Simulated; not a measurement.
## Stack of 2H-MoTe2 under Ga2S2, shifted by a third of the diagonal in a perpendicular field

Aim: how the stack of 2H-MoTe2 under Ga2S2, shifted by a third of the diagonal screens a field along its normal, and what the field does to its bands. A positive field points along +c.

Program: an electronic-structure code. Level of theory: plane-wave DFT, PBE-D3(BJ), built-in PAW. Results are calculated unless marked as measured.

Report form: the programs' logs are mostly left out.

### Step 1. Set-up

The cell holds 7 atoms: 2 Te, 1 Mo, 2 S and 2 Ga. Its edges and angles: a = 3.569 Å, b = 3.569 Å, c = 53.763 Å, α = 90.0°, β = 90.0°, γ = 120.0°. Regions: layer 1: 2H-MoTe2, 3 atoms (2 Te and 1 Mo); layer 2: Ga2S2, 4 atoms (2 S and 2 Ga). Vacuum lies along c.

### Step 2. Relaxation

The starting cell is a guess, so the in-plane lattice and the atoms are relaxed first, with the slab cut off from its images along the normal.

The input, input.yaml:

```yaml
crystal:
  lattice:
    - [3.569, 0.0, 0.0]
    - [-1.7845, 3.0908446661, 0.0]
    - [0.0, 0.0, 53.7628542413]
  atoms:
    - { symbol: Te, position: [0.3333333333, 0.6666666667, 0.3943243025] }
    - { symbol: Mo, position: [0.0, 0.0, 0.42942384] }
    - { symbol: Te, position: [0.3333333333, 0.6666666667, 0.4645233774] }
    - { symbol: S, position: [0.6666666667, 0.3333333333, 0.5231140167] }
    - { symbol: Ga, position: [0.3333333333, 0.6666666667, 0.5417026095] }
    - { symbol: Ga, position: [0.3333333333, 0.6666666667, 0.5870871047] }
    - { symbol: S, position: [0.6666666667, 0.3333333333, 0.6056756975] }
  periodic: [true, true, false]
kpoints:
  mp_grid: { grid: [12, 12, 1] }
hamiltonian:
  xc: pbe
  dispersion: d3bj
scf:
  occupations: { method: fermi_dirac, width: 0.05 }
  convergence: { dr2_threshold: 1.0e-09 }
relax:
  f_tol: 0.004
  max_steps: 90
  cell: {}
output:
  write_potential: true
  write_density: true
  volumetric_format: npy
```

Launch:

```bash
$ dft run input.yaml --threads 4 --pin off --max-ram 6144MiB --backend cpu --events-out ev --progress --plain --runs-dir out
```

Elapsed: 7.1 min, on 4 threads of Intel Xeon at 2.50GHz (Skylake/Cascade Lake), shared host; peak memory 1.3 GiB.

Step by step:

```csv
step,energy less that of the first step (eV),largest force component (eV/Å),volume (Å³)
1,0.0000,1.2268,593.07
2,-0.0708,1.5642,588.66
3,-0.1824,0.2680,570.94
4,-0.2123,0.1023,586.32
5,-0.2177,0.0447,587.39
6,-0.2176,0.0708,586.49
7,-0.2181,0.0066,586.71
8,-0.2182,0.0030,586.45
9*,-0.2179,0.0029,586.45
```

Relaxation steps marked * repeat the geometry before them on a plane-wave basis chosen anew for their cell, so energy and pressure can jump there. Relaxation step 6 was tried and not accepted.

Forces are held to the 6 operations that the run works with; a distortion that breaks them can't arise in this run.

```csv
cell as run,before,after,change
a (Å),3.569,3.549,-0.6 %
b (Å),3.569,3.549,-0.6 %
```

The atoms that moved most (Å, along periodic axes as changes of fractional coordinates times the final cell, across vacuum about the mean position):

```csv
atom,dx,dy,dz,length
S7,0.000,0.000,0.163,0.163
Te3,0.000,0.000,-0.151,0.151
S4,0.000,0.000,-0.069,0.069
Mo2,0.000,0.000,-0.061,0.061
Ga6,0.000,0.000,0.050,0.050
Ga5,0.000,0.000,0.043,0.043
Te1,0.000,0.000,0.026,0.026
```

The relaxed structure:

```cif
data_structure
_symmetry_space_group_name_H-M 'P 1'
_symmetry_Int_Tables_number 1
_cell_length_a 3.5490
_cell_length_b 3.5490
_cell_length_c 53.7629
_cell_angle_alpha 90.000
_cell_angle_beta 90.000
_cell_angle_gamma 120.000
_cell_volume 586.45
loop_
_atom_site_label
_atom_site_type_symbol
_atom_site_fract_x
_atom_site_fract_y
_atom_site_fract_z
_atom_site_occupancy
Te1 Te 0.33333 0.66667 0.39480 1
Mo2 Mo 0.00000 0.00000 0.42830 1
Te3 Te 0.33333 0.66667 0.46171 1
S4 S 0.66667 0.33333 0.52183 1
Ga5 Ga 0.33333 0.66667 0.54250 1
Ga6 Ga 0.33333 0.66667 0.58801 1
S7 S 0.66667 0.33333 0.60870 1
```

The lattice constant a goes from 3.569 to 3.549 Å.

### Step 3. Single point, field 0, start network

A sawtooth potential applies the field, turning back in the middle of the vacuum. With the dipole correction the typed value is the field outside the slab. The induced dipole is small, so the SCF threshold is tight.

The cell differs from the one that the last finished run ended in (c 53.763 → 29.500 Å).

The input, input.yaml:

```yaml
crystal:
  lattice:
    - [3.549013931, 0.0, 0.0]
    - [-1.7745069655, 3.0735362226, 0.0]
    - [0.0, 0.0, 29.4995465811]
  atoms:
    - { symbol: Te, position: [0.3333333333, 0.6666666667, 0.305089435] }
    - { symbol: Mo, position: [0.0, 0.0, 0.3661281951] }
    - { symbol: Te, position: [0.3333333333, 0.6666666667, 0.4270181984] }
    - { symbol: S, position: [0.6666666667, 0.3333333333, 0.5365975975] }
    - { symbol: Ga, position: [0.3333333333, 0.6666666667, 0.5742630862] }
    - { symbol: Ga, position: [0.3333333333, 0.6666666667, 0.657210126] }
    - { symbol: S, position: [0.6666666667, 0.3333333333, 0.694910565] }
kpoints:
  mp_grid: { grid: [18, 18, 1] }
  band_path:
    path: [[0, 0, 0], [0.5, 0, 0], [0.33333333, 0.33333333, 0], [0, 0, 0]]
    npoints: 16
hamiltonian:
  xc: pbe
  dispersion: d3bj
scf:
  occupations: { method: fermi_dirac, width: 0.02585 }
  convergence: { dr2_threshold: 1.0e-10 }
efield:
  axis: 3
  dipole_correction: true
  ramp_position: 0.97
  ramp_width: 0.06
  amplitude: 0
output:
  dos: { projected: true, e_range: [-6, 5] }
  write_potential: true
  write_density: true
  volumetric_format: npy
  elf: true
```

Run time: 71 s. Hardware: 4 threads; peak memory 1.2 GiB; 3.6 min of CPU time.

This step gave:

```
gap on the k-mesh                  : 1.060 eV
dipole along the normal            : 9.10e-4 e·Å
gap along the path                 : 1.060 eV
smallest direct gap along the path : 1.060 eV
ionisation energy, upper face      : 4.867 eV
electron affinity, upper face      : 3.807 eV
gap, the smaller of path and mesh  : 1.060 eV
```

Running mean over a fixed 2.5 Å (it still follows the layers) of the planar mean; the ramp of the sawtooth is left out. Electron's electrostatic potential energy less the Fermi level against z:

z (Å), electron's electrostatic potential energy less the Fermi level (eV) and a bar from the least value:
```
      3.5       4.35 ##############################
      4.0       4.35 ##############################
      4.5       4.35 ##############################
      5.0       4.35 ##############################
      5.5       4.33 ##############################
      6.0       4.28 ##############################
      6.5       4.06 #############################
      7.0       3.18 ###########################
      7.5       1.72 ########################
      8.0       0.73 ######################
      8.5      -0.89 ##################
      9.0      -2.74 #############
      9.5      -5.17 ########
     10.0      -7.18 ###
     10.5      -8.41 
     11.0      -8.53 
     11.5      -7.53 ##
     12.0      -5.65 #######
     12.5      -3.23 ############
     13.0      -1.29 #################
     13.5       0.27 #####################
     14.0       0.58 #####################
     14.5      -0.02 ####################
     15.0      -1.54 ################
     15.5      -3.78 ###########
     16.0      -5.72 #######
     16.5      -6.57 #####
     17.0      -5.42 #######
     17.5      -3.84 ###########
     18.0      -3.12 #############
     18.5      -3.23 ############
     19.0      -4.31 ##########
     19.5      -5.92 ######
     20.0      -6.45 #####
     20.5      -5.04 ########
     21.0      -2.86 #############
     21.5      -0.21 ###################
     22.0       2.23 #########################
     22.5       3.79 #############################
     23.0       4.22 ##############################
     23.5       4.31 ##############################
     24.0       4.33 ##############################
     24.5       4.34 ##############################
     25.0       4.34 ##############################
     25.5       4.34 ##############################
     26.0       4.34 ##############################
```

The density of states has structure finer than the step of the table below, so its rows give means over 0.25 eV, whole bins alone (the curve runs from -6 to 2.52 eV). Peaks (eV: height): -3.880: 14.0, -3.710: 10.4, -2.110: 10.2, -2.060: 11.4, 0.840: 11.4, 1.140: 9.34, 1.470: 9.75.

Table of density of states by energy, zero at the Fermi level of the run, which the smearing sets inside the gap; means over each step:

```csv
energy (eV),density of states (states/eV a cell)
-5.75,2.58
-5.50,4.16
-5.25,5.44
-5.00,5.81
-4.75,3.99
-4.50,4.26
-4.25,5.18
-4.00,6.58
-3.75,7.95
-3.50,4.62
-3.25,5.53
-3.00,5.66
-2.75,4.95
-2.50,3.19
-2.25,3.71
-2.00,6.63
-1.75,3.89
-1.50,2.55
-1.25,3.33
-1.00,3.62
-0.75,2.82
-0.50,0.250
-0.25,0
0.00,0
0.25,0
0.50,0.231
0.75,5.53
1.00,5.86
1.25,6.86
1.50,6.57
1.75,3.97
2.00,6.05
2.25,2.54
```

Projected DOS per atom over height of the atomic layer and energy from the Fermi level. Layers: Te Mo Te S Ga Ga S from below.

Values in states/eV, 22 rows by 7 columns, each cell a mean:
```
0.42 0.60 0.48 0.11 0.26 0.32 0.11
0.54 1.00 0.62 0.54 0.81 0.77 0.48
0.83 1.99 0.78 0.42 0.68 0.71 0.45
0.60 2.75 0.52 0.41 0.61 0.68 0.43
0.45 2.46 0.42 0.37 0.61 0.49 0.35
0.01 0.07 0.00 0.01 0.01 0.01 0.01
0.00 0.00 0.00 0.00 0.00 0.00 0.00
0.00 0.05 0.00 0.00 0.00 0.00 0.00
0.40 1.65 0.52 0.03 0.01 0.01 0.02
0.79 1.82 0.74 0.05 0.02 0.01 0.02
0.74 1.11 0.72 0.04 0.02 0.01 0.01
1.44 1.96 1.31 0.33 0.13 0.11 0.31
0.58 0.99 0.59 0.38 0.22 0.20 0.42
0.67 1.21 0.68 0.61 0.31 0.29 0.75
0.84 1.17 0.86 0.88 0.50 0.49 0.97
0.97 0.79 0.89 1.14 0.25 0.24 1.10
1.15 1.05 1.16 1.66 0.35 0.41 1.94
0.55 0.41 0.41 1.43 0.38 0.41 1.41
0.62 0.50 0.61 0.73 0.28 0.38 0.94
1.24 0.94 1.15 0.80 0.37 0.32 0.62
0.38 0.34 0.61 1.15 0.58 0.52 0.86
0.29 0.22 0.39 0.43 0.20 0.20 0.38
```
Columns: height of the atomic layer (Å) from 9 to 20.5 (not evenly spaced); rows upwards: energy from the Fermi level (eV) from -5.96 to 2.5.

Electronic bands along the path, in eV, zero at the Fermi level of the run, which the smearing sets inside the gap:

```csv
point,band 39,band 40,band 41,band 42,band 43,band 44,band 45,band 46
Γ,-1.68,-1.42,-1.42,-0.83,1.01,1.94,2.52,2.52
halfway,-2.17,-1.58,-1.55,-1.27,0.99,1.37,1.61,1.67
M,-2.83,-2.14,-1.28,-0.87,0.61,0.85,0.87,1.25
halfway,-3.16,-2.63,-2.12,-0.73,0.82,0.98,1.43,1.60
K,-3.46,-3.25,-2.25,-0.53,0.53,0.71,1.38,1.78
halfway,-2.17,-2.00,-1.30,-1.12,0.83,1.29,1.46,1.90
Γ,-1.68,-1.42,-1.42,-0.83,1.01,1.94,2.52,2.52
```

ELF in the ca plane at fractional y = 0.667, with atoms of Te and Ga within 0.2 Å of it. It is the smooth field of the valence electrons, not physical close to the nuclei.

Ten even steps from '0' (0.00) to '9' (0.84), each cell a mean:
```
00000000000000001234442122124443210158887531
00000000000000000112332122112321100268887531
00000000000000123566664222246666520147887432
00000000000002478875566522466556872013553223
00000000000024799852135532554114795001222112
00000000000125899730114532442002697100121011
00000000000025899740024532552003796100121002
00000000000013689864356532565446883002332223
00000000000001246776666322356667741035775323
```
Columns run along c (16.0 Å, from fractional 0.06 to 0.61 of the cell), rows up along a (3.5 Å). Atoms in or near the plane, at fractional coordinates: Te at (0.31, 0.33), Te at (0.43, 0.33), Ga at (0.57, 0.33).

Electrostatic potential energy in the ca plane at fractional y = 0.667, with atoms of Te and Ga within 0.2 Å of it. With pseudopotentials it is smooth inside the atoms' cores, unlike the true potential.

Values in eV, 5 rows by 16 columns, each cell a mean:
```
  4   2  -6   1   4   6   5   0   2   4   4   2   0   6   7   7
 -3  -1  -2   0  -4   4   6   1  -1   2   2  -1   2   6   7   7
  0  -7   3  -7   1  -3   6   0 -19  -9 -12 -18   2   6   7   7
  9  -4   3  -5  11  -5   6  -2 -21 -12 -15 -20   1   6   7   7
 -9  -5   1  -4  -9   2   6   2  -8  -1  -3  -7   3   6   7   7
```
Columns run along c (16.0 Å, from fractional 0.28 to 0.83 of the cell; values clipped at the 3rd and 97th percentile), rows up along a (3.5 Å). Atoms in or near the plane, at fractional coordinates: Te at (0.31, 0.33), Te at (0.43, 0.33), Ga at (0.57, 0.33), Ga at (0.66, 0.33).

Valence density in the ca plane at fractional y = 0.667, with atoms of Te and Ga within 0.2 Å of it. It is the smooth field of the valence electrons, not physical close to the nuclei.

Ten steps, logarithmic in the rise over the least value, from '0' (0 e/Å³) to '9' (31 e/Å³), each cell a mean:
```
00000000000000000000111111111100000001111100
00000000000000000000001111111000000001111100
00000000000000000001111111111111000001111100
00000000000000000122221111112222100000111211
00000000000000001246642111124664210000013563
00000000000000001258863111126886310000015995
00000000000000001257762111125775210000014884
00000000000000000124432111113443110000012332
00000000000000000011111111111111100000111110
```
Columns run along c (16.0 Å, from fractional 0.06 to 0.61 of the cell), rows up along a (3.5 Å). Atoms in or near the plane, at fractional coordinates: Te at (0.31, 0.33), Te at (0.43, 0.33), Ga at (0.57, 0.33).

The gap is 1.06 eV, with the valence edge 4.87 eV and the conduction edge 3.81 eV under the upper vacuum level. Spin-orbit coupling, left out in this run, matters for the bands of elements this heavy.

### Step 4. Single point, field 0.1 V/Å

input.yaml: that of step 3 with these lines changed.

```diff
@@ -27,7 +27,6 @@
   dipole_correction: true
-  ramp_position: 0.97
-  ramp_width: 0.06
-  amplitude: 0
+  ramp_position: 0.9576
+  ramp_width: 0.0736
+  amplitude: 0.1
 output:
-  dos: { projected: true, e_range: [-6, 5] }
   write_potential: true
@@ -35,2 +34 @@
   volumetric_format: npy
-  elf: true
```

The job ended after 76 s (4 threads; peak memory 1.1 GiB).

The dipole is 0.0775 e·Å, and the gap 1.064 eV.

### Step 5. Single point, field -0.1 V/Å

input.yaml: that of step 4 with these lines changed.

```diff
@@ -29,3 +29,3 @@
   ramp_width: 0.0736
-  amplitude: 0.1
+  amplitude: -0.1
 output:
```

Wall time 76 s (4 threads); peak memory 1.1 GiB.

The dipole is -0.0757 e·Å, and the gap 1.046 eV.

### Step 6. Response, atoms held

This step: plane-wave DFT, PBE-D3(BJ), built-in PAW; response to a field along the normal, atoms held.

The dipoles give the slope, and the difference of two potentials shows where the field is screened.

Numbers from this step:

* equivalent conductor thickness p/(ε₀AE): 12.71 Å
* distance between the outer atoms: 11.50 Å

Table of dipole of the cell by applied field:

```csv
applied field (V/Å),dipole of the cell (e·Å)
-0.1000,-0.0757
0.0000,9.1e-4
0.1000,0.0775
```

Local field over the applied field, running mean. From the potentials at -0.1 and 0.1 V/Å; running mean over 2.8 Å. Table of local field over applied field by z:

z (Å), local field over applied field and a bar:
```
        5      0.988 ##############################
        6      0.923 ############################
        7      0.697 #####################
        8      0.381 ###########
        9      0.120 ###
       10      0.040 
       11      0.028 
       12      0.051 #
       13      0.154 ####
       14      0.257 #######
       15      0.233 ######
       16      0.127 ###
       17      0.075 #
       18      0.109 ##
       19      0.088 ##
       20      0.126 ###
       21      0.333 #########
       22      0.659 ###################
       23      0.912 ###########################
       24      0.988 ##############################
       25      0.999 ##############################
```

Electrons, planar mean, per unit field. The induced electron density by z:

z (Å), induced electron density (e/Å³ per V/Å) and a bar from the least value:
```
      4.5    0.00002 ################
      5.0    0.00005 ################
      5.5    0.00013 #################
      6.0    0.00034 ##################
      6.5    0.00081 ####################
      7.0    0.00180 ########################
      7.5    0.00312 ##############################
      8.0    0.00289 #############################
      8.5    0.00090 ####################
      9.0    0.00069 ###################
      9.5    0.00032 #################
     10.0   -0.00043 ##############
     10.5   -0.00022 ###############
     11.0    0.00023 #################
     11.5    0.00038 ##################
     12.0   -0.00020 ###############
     12.5   -0.00047 ##############
     13.0   -0.00078 #############
     13.5   -0.00176 ########
     14.0   -0.00152 #########
     14.5    0.00056 ###################
     15.0    0.00215 ##########################
     15.5    0.00129 ######################
     16.0    0.00062 ###################
     16.5   -0.00029 ###############
     17.0   -0.00122 ###########
     17.5    0.00039 ##################
     18.0    0.00036 ##################
     18.5   -0.00081 ############
     19.0    0.00023 #################
     19.5    0.00113 #####################
     20.0   -0.00019 ###############
     20.5   -0.00090 ############
     21.0   -0.00234 ######
     21.5   -0.00358 
     22.0   -0.00225 ######
     22.5   -0.00097 ############
     23.0   -0.00036 ##############
     23.5   -0.00013 ###############
     24.0   -0.00004 ################
     24.5   -0.00001 ################
     25.0    0.00000 ################
```

The smaller of the gaps on the path and on the k-mesh, counted as 0 under 0.03 eV. The gap by applied field:

```csv
applied field (V/Å),gap (eV)
-0.1000,1.05
0.0000,1.06
0.1000,1.06
```

By hand: between -0.1 and 0.1 V/Å the dipole changes by 0.1533 e·Å, a slope of 0.7664 e·Å²/V. A perfect conductor of thickness t has p = ε₀AEt, so t = 180.95 × 0.7664 / 10.908 = 12.71 Å (e/ε₀ = 180.95 V·Å, A in Å²).

The induced dipole is that of a conductor 12.71 Å thick.

### Step 7. Summary of results

| Item | Value |
| --- | --- |
| gap without field | 1.06 eV |
| ionisation energy, upper face | 4.87 eV |
| electron affinity, upper face | 3.81 eV |
| equivalent conductor thickness, atoms held | 12.7 Å |

In words: The induced dipole equals that of a perfect conductor 12.71 Å thick, while the outer atoms lie 11.50 Å apart; an out-of-plane ε follows only once a thickness t is chosen, by 1 − 1/ε = 12.71 Å / t. The gap goes from 1.06 eV to 1.05 eV at -0.1 V/Å. Semilocal functionals give gaps that are too small, and excitons are not included. Spin-orbit coupling is left out, which matters for the bands of elements this heavy.

[Logs are printed without paths, hosts, clocks, repeated set-up lines and the standing remarks that a program may print on its own settings, such as how far it seeks lower states.]

[Hosts, paths, dates, database ids (printed as entryN), source tags and the programs' standing remarks are cut or masked in the printed files.]

[Maps of the electrostatic potential energy from the program leave out the sawtooth potential of an applied field or a dipole correction, so their vacuum need not be flat; planar profiles and work functions include it.]
